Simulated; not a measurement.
```cif
data_sribr
_symmetry_space_group_name_H-M 'P 1'
_symmetry_Int_Tables_number 1
_cell_length_a 4.6299
_cell_length_b 4.6299
_cell_length_c 34.4384
_cell_angle_alpha 90.000
_cell_angle_beta 90.000
_cell_angle_gamma 120.000
_cell_volume 639.33
loop_
_atom_site_label
_atom_site_type_symbol
_atom_site_fract_x
_atom_site_fract_y
_atom_site_fract_z
_atom_site_occupancy
I1 I 0.66667 0.33333 0.26134 1
Sr2 Sr 0.00000 0.00000 0.31601 1
Br3 Br 0.33333 0.66667 0.35967 1
I4 I 0.66667 0.33333 0.45085 1
Sr5 Sr 0.00000 0.00000 0.50530 1
Br6 Br 0.33333 0.66667 0.54889 1
I7 I 0.66667 0.33333 0.64007 1
Sr8 Sr 0.00000 0.00000 0.69461 1
Br9 Br 0.33333 0.66667 0.73866 1
_calc_subject '3-layer 1T-SrBrI (AA) in a perpendicular field'
_calc_method 'plane-wave DFT, PBE-D3(BJ), built-in PAW (and 1 further level or step)'
_calc_program 'unnamed code'
_calc_settings_of_one_run 'cutoff 420 eV, 12×12×1 k-mesh, smearing width 0.02585 eV, 3 layers, stack 3-layer 1T-SrBrI (AA), PAW set soft 2'
_calc_cost '8 runs, 8.4 min in all on 4 threads of Intel Xeon 6975P-C (Granite Rapids), shared host (the runs of this entry)'
_calc_notes 'The program’s warnings: xc potential rough in thin density. Semilocal functionals give gaps that are too small, and excitons are not included. Spin-orbit coupling is left out, which matters for the bands of elements this heavy.'
_calc_gap_without_field '3.73 eV'
_calc_ionisation_energy_upper_face '6.01 eV'
_calc_electron_affinity_upper_face '2.29 eV'
_calc_step_between_the_vacuum_levels '-0.985 eV'
_calc_equivalent_conductor_thickness_atoms_held '13.5 Å'
```

[Logs are printed without paths, hosts, clocks, repeated set-up lines and the standing remarks that a program may print on its own settings, such as how far it seeks lower states.]

[Hosts, paths, dates, database ids (printed as entryN), source tags and the programs' standing remarks are cut or masked in the printed files.]

[Maps of the electrostatic potential energy from the program leave out the sawtooth potential of an applied field or a dipole correction, so their vacuum need not be flat; planar profiles and work functions include it.]
